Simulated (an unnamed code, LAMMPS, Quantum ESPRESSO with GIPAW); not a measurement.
# Separating shift and quadrupolar coupling in 23Na MQMAS of a model borosilicate glass

The model is a borosilicate glass of 46 atoms, Si9B4Na6O27, relaxed by DFT; shifts by GIPAW (PBE, against aqueous Na+), field gradients by PAW. The triple-quantum MAS spectrum is simulated at 11.7 T (131.8 MHz, spin 3/2), sheared, with both axes in ppm so that δ_F1 = δ_iso − (10/17) δ_QIS and the centre of gravity δ_F2 = δ_iso + δ_QIS.

```
ridge  atoms  δ_F1 (ppm)  δ_F2 (ppm)
    1      1       38.72      -54.97
    2      1       31.78      -49.27
    3      1       29.09      -20.43
    4      1       21.73      -26.27
    5      1       12.02      -18.80
    6      1        4.11      -32.96
```

Q: What are the isotropic shift and the quadrupolar product behind each ridge?

δ_iso = (17 δ_F1 + 10 δ_F2) / 27 and δ_QIS = (17/27)(δ_F2 − δ_F1) = −25000 (P_Q/ν0)² ppm, with P_Q = |C_Q| (1 + η²/3)^½.

```
ridge  δ_iso (ppm)  P_Q (MHz)  surroundings in the model  mean bond (Å)  bridge angle (°)
    1          4.0       6.40                      Na[4]          2.410                 -
    2          1.8       5.96                      Na[4]          2.403                 -
    3         10.7       4.66                      Na[7]          2.513                 -
    4          4.0       4.58                      Na[5]          2.486                 -
    5          0.6       3.67                      Na[6]          2.573                 -
    6         -9.6       4.03                      Na[4]          2.558                 -
```

The last columns come from the model and can't be read from the spectrum alone. By surroundings the 23Na shifts are Na[7]: 10.7; Na[5]: 4.0; Na[6]: 0.6; Na[4]: -9.6 to 4.0 ppm. A cell this small, quenched at 10 K/ps, samples local units but gives no reliable shares of them. Strain and the lack of motion tend to raise the couplings of tetrahedral and modifier sites above measured ones. The response used a single k-point, (¼, ¼, ¼). In tests on three oxide cells of about 25 atoms that left errors of 1 to 3.5 ppm on Si and Al, under 1 ppm on B, Li and H and 5 to 12 ppm on O (r.m.s., against a shifted 2×2×2 mesh); other nuclei were not tested. Spans missed by up to 10 ppm on Si and Al and by tens of ppm on O, so none are given for anions. The reference line of 23Na has a scatter of 2.9 ppm.

Wall times in the study that this comes from, which may hold more runs than are used here (PBE, Na6Si9B4O27, 46 atoms), on shared hosts:

| program | run | k-mesh | cutoff | hardware | wall time |
| --- | --- | --- | --- | --- | --- |
| unnamed code | SCF and fields at the nuclei | 2×2×2 | 420 eV | 4 threads of Arm Neoverse V1 | 35 s |

Each time is that of one step. Some steps read the files of earlier runs, which need not all be listed here.

[Logs are printed without paths, hosts, clocks, repeated set-up lines and the standing remarks that a program may print on its own settings, such as how far it seeks lower states.]

[Hosts, paths, dates, database ids (printed as entryN), source tags and the programs' standing remarks are cut or masked in the printed files.]

[Where a shifted k mesh is named, it is that of the shielding runs; field gradients and relaxations by the unnamed code can have run on the unshifted mesh.]

[This study's Quantum ESPRESSO runs used a patched development version (8.0dev).]
